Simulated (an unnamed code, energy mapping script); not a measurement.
# TiI2 in the CdI2 structure: exchange couplings from total energies, part 2 of 2

Wanted: the magnetic order of TiI2 in the CdI2 structure, its couplings and an estimate of its ordering temperature, by PBE+U (3 eV).

PBE with U = 3 eV on Ti d, ortho-atomic projectors; plane waves, U on orthogonalised atomic orbitals unless named otherwise, collinear spin, no spin–orbit coupling.

So far. Step 9 (Run 5 (parallel; cell C, 9 atoms)): The run ends ferromagnetic. For each magnetic atom its energy differs from the parallel run of the first cell by -0.07 meV, an error that one common reference would have brought in. Step 10 (Order 6: uncompensated ++−, cell C of 9 atoms): The run ends ferrimagnetic, 7.65 meV a magnetic atom below the parallel order of its cell.

**11. Order 7: parallel, cell D of 6 atoms**

File input.yaml:

```yaml
crystal:
  lattice:
    - [4.214663936, 0.0, 0.0]
    - [-2.107331968, 3.650006037, 0.0]
    - [0.0, 0.0, 13.36878175]
  atoms:
    - { symbol: Ti, position: [0.0, 0.0, 0.0], spin: 1.0 }
    - { symbol: Ti, position: [0.0, 0.0, 0.5], spin: 1.0 }
    - { symbol: I, position: [0.333333333, 0.666666667, 0.12396331] }
    - { symbol: I, position: [0.333333333, 0.666666667, 0.62396331] }
    - { symbol: I, position: [0.666666667, 0.333333333, 0.37603669] }
    - { symbol: I, position: [0.666666667, 0.333333333, 0.87603669] }
magnetization:
  spin_polarized: true
kpoints:
  mp_grid: { grid: [7, 7, 2] }
hamiltonian:
  xc: pbe
  hubbard:
    sites:
      - { species: Ti, l: d, u_eff: 3.0 }
      - { site: 0, l: d, u_eff: 3.0, starting_ns: [{ spin: up, occupation_matrix: ti1_major }, { spin: down, occupation_matrix: ti1_minor }] }
      - { site: 1, l: d, u_eff: 3.0, starting_ns: [{ spin: up, occupation_matrix: ti1_major }, { spin: down, occupation_matrix: ti1_minor }] }
    projectors: ortho-atomic
    occupation_matrices:
      ti1_major:
        matrix:
          - [0.045, 0.0, 0.0, 0.0, 0.0]
          - [0.0, 0.568, 0.0, 0.0, -0.412]
          - [0.0, 0.0, 0.568, -0.412, 0.0]
          - [0.0, 0.0, -0.412, 0.577, 0.0]
          - [0.0, -0.412, 0.0, 0.0, 0.577]
      ti1_minor:
        matrix:
          - [0.031, 0.0, 0.0, 0.0, 0.0]
          - [0.0, 0.092, 0.0, 0.0, 0.048]
          - [0.0, 0.0, 0.092, 0.048, 0.0]
          - [0.0, 0.0, 0.048, 0.063, 0.0]
          - [0.0, 0.048, 0.0, 0.0, 0.063]
scf:
  occupations: { method: fermi_dirac, width: 0.05 }
output:
  eigenvalues: true
```

The run is started by

```bash
$ dft run input.yaml --threads 4 --pin off --max-ram 8192MiB --backend cpu --events-out ev --progress --plain --runs-dir out
```

Wall time 8.3 s (4 threads of Arm Neoverse V1, shared host); peak memory 0.84 GiB.

The run ends ferromagnetic. For each magnetic atom its energy differs from the parallel run of the first cell by -0.04 meV, an error that one common reference would have brought in.

**12. Run 8 (compensated +−; cell D, 6 atoms)**

This order reverses 0 of the 6 neighbours at 4.21 Å, 2 of the 2 neighbours at 6.68 Å and 0 of the 6 neighbours at 7.30 Å, counted for an average magnetic atom.

input.yaml, as its differences from that of step 11:

```diff
@@ -7,3 +7,3 @@
     - { symbol: Ti, position: [0.0, 0.0, 0.0], spin: 1.0 }
-    - { symbol: Ti, position: [0.0, 0.0, 0.5], spin: 1.0 }
+    - { symbol: Ti, position: [0.0, 0.0, 0.5], spin: -1.0 }
     - { symbol: I, position: [0.333333333, 0.666666667, 0.12396331] }
@@ -22,3 +22,3 @@
       - { site: 0, l: d, u_eff: 3.0, starting_ns: [{ spin: up, occupation_matrix: ti1_major }, { spin: down, occupation_matrix: ti1_minor }] }
-      - { site: 1, l: d, u_eff: 3.0, starting_ns: [{ spin: up, occupation_matrix: ti1_major }, { spin: down, occupation_matrix: ti1_minor }] }
+      - { site: 1, l: d, u_eff: 3.0, starting_ns: [{ spin: up, occupation_matrix: ti1_minor }, { spin: down, occupation_matrix: ti1_major }] }
     projectors: ortho-atomic
```

Elapsed: 6.3 s, on 4 threads; peak memory 0.84 GiB.

The run ends antiferromagnetic, 0.04 meV a magnetic atom above the parallel order of its cell.

**13. Order 9: parallel, cell E of 9 atoms**

File input.yaml:

```yaml
crystal:
  lattice:
    - [4.214663936, 0.0, 0.0]
    - [-2.107331968, 3.650006037, 0.0]
    - [0.0, 0.0, 20.053172625]
  atoms:
    - { symbol: Ti, position: [0.0, 0.0, 0.0], spin: 1.0 }
    - { symbol: Ti, position: [0.0, 0.0, 0.333333333], spin: 1.0 }
    - { symbol: Ti, position: [0.0, 0.0, 0.666666667], spin: 1.0 }
    - { symbol: I, position: [0.333333333, 0.666666667, 0.082642206] }
    - { symbol: I, position: [0.333333333, 0.666666667, 0.41597554] }
    - { symbol: I, position: [0.333333333, 0.666666667, 0.749308873] }
    - { symbol: I, position: [0.666666667, 0.333333333, 0.250691127] }
    - { symbol: I, position: [0.666666667, 0.333333333, 0.58402446] }
    - { symbol: I, position: [0.666666667, 0.333333333, 0.917357794] }
magnetization:
  spin_polarized: true
kpoints:
  mp_grid: { grid: [7, 7, 2] }
hamiltonian:
  xc: pbe
  hubbard:
    sites:
      - { species: Ti, l: d, u_eff: 3.0 }
      - { site: 0, l: d, u_eff: 3.0, starting_ns: [{ spin: up, occupation_matrix: ti1_major }, { spin: down, occupation_matrix: ti1_minor }] }
      - { site: 1, l: d, u_eff: 3.0, starting_ns: [{ spin: up, occupation_matrix: ti1_major }, { spin: down, occupation_matrix: ti1_minor }] }
      - { site: 2, l: d, u_eff: 3.0, starting_ns: [{ spin: up, occupation_matrix: ti1_major }, { spin: down, occupation_matrix: ti1_minor }] }
    projectors: ortho-atomic
    occupation_matrices:
      ti1_major:
        matrix:
          - [0.045, 0.0, 0.0, 0.0, 0.0]
          - [0.0, 0.568, 0.0, 0.0, -0.412]
          - [0.0, 0.0, 0.568, -0.412, 0.0]
          - [0.0, 0.0, -0.412, 0.577, 0.0]
          - [0.0, -0.412, 0.0, 0.0, 0.577]
      ti1_minor:
        matrix:
          - [0.031, 0.0, 0.0, 0.0, 0.0]
          - [0.0, 0.092, 0.0, 0.0, 0.048]
          - [0.0, 0.0, 0.092, 0.048, 0.0]
          - [0.0, 0.0, 0.048, 0.063, 0.0]
          - [0.0, 0.048, 0.0, 0.0, 0.063]
scf:
  occupations: { method: fermi_dirac, width: 0.05 }
output:
  eigenvalues: true
```

Elapsed: 21 s, on 4 threads; peak memory 1.4 GiB; 81 s of CPU time.

The run ends ferromagnetic. For each magnetic atom its energy differs from the parallel run of the first cell by -0.04 meV, an error that one common reference would have brought in.

**14. Uncompensated ++− start in cell E (9 atoms)**

This order reverses 0 of the 6 neighbours at 4.21 Å, 1.33 of the 2 neighbours at 6.68 Å and 0 of the 6 neighbours at 7.30 Å, counted for an average magnetic atom.

input.yaml, as its differences from that of step 13:

```diff
@@ -8,3 +8,3 @@
     - { symbol: Ti, position: [0.0, 0.0, 0.333333333], spin: 1.0 }
-    - { symbol: Ti, position: [0.0, 0.0, 0.666666667], spin: 1.0 }
+    - { symbol: Ti, position: [0.0, 0.0, 0.666666667], spin: -1.0 }
     - { symbol: I, position: [0.333333333, 0.666666667, 0.082642206] }
@@ -26,3 +26,3 @@
       - { site: 1, l: d, u_eff: 3.0, starting_ns: [{ spin: up, occupation_matrix: ti1_major }, { spin: down, occupation_matrix: ti1_minor }] }
-      - { site: 2, l: d, u_eff: 3.0, starting_ns: [{ spin: up, occupation_matrix: ti1_major }, { spin: down, occupation_matrix: ti1_minor }] }
+      - { site: 2, l: d, u_eff: 3.0, starting_ns: [{ spin: up, occupation_matrix: ti1_minor }, { spin: down, occupation_matrix: ti1_major }] }
     projectors: ortho-atomic
```

It took 29 s on 4 threads; peak memory 1.4 GiB.

The run ends ferrimagnetic, 0.03 meV a magnetic atom above the parallel order of its cell.

**15. From energies to couplings**

Each energy difference is a sum of couplings weighted by the pairs that the order reverses. A few near shells are fitted to the differences by least squares. Energies are those extrapolated to zero occupation width, not the free energies F.

The orders side by side; each is measured from the parallel order in the same cell and on the same mesh:

| order | atoms | energy (meV a magnetic atom) | moments (μB) | moments kept as typed | opposed neighbours at 4.21, 6.68, 7.30 Å |
| --- | --- | --- | --- | --- | --- |
| parallel in cell A | 6 | 0.00 | 1.72 | yes | 0, 0, 0 |
| compensated +− in cell A | 6 | -9.14 | 1.69 | yes | 4, 0, 4 |
| parallel in cell B | 6 | 0.00 | 1.72 | yes | 0, 0, 0 |
| compensated +− in cell B | 6 | -9.14 | 1.69 | yes | 4, 2, 4 |
| parallel in cell C | 9 | 0.00 | 1.72 | yes | 0, 0, 0 |
| uncompensated ++− in cell C | 9 | -7.65 | 1.68 to 1.70 | yes | 4, 0, 0 |
| parallel in cell D | 6 | 0.00 | 1.72 | yes | 0, 0, 0 |
| compensated +− in cell D | 6 | 0.04 | 1.72 | yes | 0, 2, 0 |
| parallel in cell E | 9 | 0.00 | 1.72 | yes | 0, 0, 0 |
| uncompensated ++− in cell E | 9 | 0.03 | 1.72 | yes | 0, 1.33, 0 |

The Heisenberg fit (each pair counts twice, positive J is ferromagnetic):

| pair | distance (Å) | neighbours | J (meV) |
| --- | --- | --- | --- |
| Ti–Ti | 4.21 | 6 | -0.956 |
| Ti–Ti | 6.68 | 2 | 0.00708 |
| Ti–Ti | 7.30 | 6 | -0.187 |

These orders cannot tell some unfitted shells from fitted ones: the value at 4.21 Å holds J(4.21) + J(8.43) and the value at 7.30 Å holds J(7.30) − J(8.43); other unfitted shells add to the values wholly or in part.

Adding the shell at 7.90 Å gives -0.96, 0.0020, -0.19 and 0.0013 meV and a mean-field temperature of 17.7 K.

Limits of this fit: couplings between layers, chains or clusters are absent from the fit or under 2 % of the largest, so temperatures below mark short-range order; it ranks the two lowest orders otherwise than their energies do.

In mean field these couplings order at 17.8 K, and give a Curie–Weiss temperature of -53.0 K.

**16. Monte Carlo**

Mean field ignores fluctuations and overstates the ordering temperature, so the model is also sampled. The heat capacity peaks where order sets in.

Classical unit spins with these couplings on 12×6×6 copies of a cell that holds the lowest order (864 spins), heat-bath sweeps, cooled from random directions, 1196 sweeps to settle and 3588 measured at each temperature, averaged over 4 runs.

| T (K) | heat capacity (k_B a spin) |
| --- | --- |
| 2.14 | 1.06 |
| 3.65 | 1.20 |
| 5.17 | 1.88 |
| 5.93 | 1.60 |
| 7.45 | 0.87 |
| 8.97 | 0.63 |
| 11.2 | 0.50 |
| 12.8 | 0.44 |
| 14.3 | 0.39 |
| 15.8 | 0.36 |
| 18.1 | 0.32 |
| 19.6 | 0.29 |

The smoothed heat capacity has a broad peak at 5.3 K. Uncoupled layers or chains point independently, so no order parameter of the whole is shown.

**17. Summary of results**

```yaml
lowest_order_tried: compensated +− in cell B
largest_fitted_value_a_combination_of_shells_ti_ti_at_4p21_a: -0.956 meV
ordering_temperature_mean_field: 17.8 K
heat_capacity_peak_monte_carlo: 5.3 K
```

What this shows: Of the orders tried, TiI2 in the CdI2 structure prefers the order “compensated +− in cell B” under PBE+U (3 eV), with 4 of 6 neighbours at 4.21 Å, 2 of 2 neighbours at 6.68 Å and 4 of 6 neighbours at 7.30 Å opposed. The next opposed order lies only 0.00 meV higher, so the two are not resolved. The largest fitted value is -0.96 meV, at 4.21 Å. It is a combination of shells that these orders cannot split, so neither its size nor its sign can be laid on that pair alone. The orders also reverse pairs at 7.90 and 8.43 Å, which are not fitted, so the fitted values hold their part too. With 5 differences for 3 couplings the fit misses by 0.015 meV at most, a small part of the spread. In the fitted orders moments change by up to 1.9 % against the parallel run of the same cell, so their size stays put. The fitted couplings above 2 % of the largest link the moments within layers only, where isotropic couplings give no order above 0 K. The peak at 5.3 K marks where short-range order sets in on this finite lattice; real ordering needs anisotropy or weaker couplings in the other directions. The Curie–Weiss temperature is 10.0 times the peak temperature in size, a mark of frustration. The cell was built from a prototype and relaxed; a distortion that needs a larger cell, or another structure that the compound may prefer, is not captured.

[Logs and program files are shortened in this print: banners, set-up blocks, solver, clock and traceback lines can be left out without a mark of their own.]

[Logs are printed without paths, hosts, clocks, repeated set-up lines and the standing remarks that a program may print on its own settings, such as how far it seeks lower states.]

[Hosts, paths, dates, database ids (printed as entryN), source tags and the programs' standing remarks are cut or masked in the printed files.]

[Where a cell is said to come from a database of computed structures, the database is the Materials Project.]
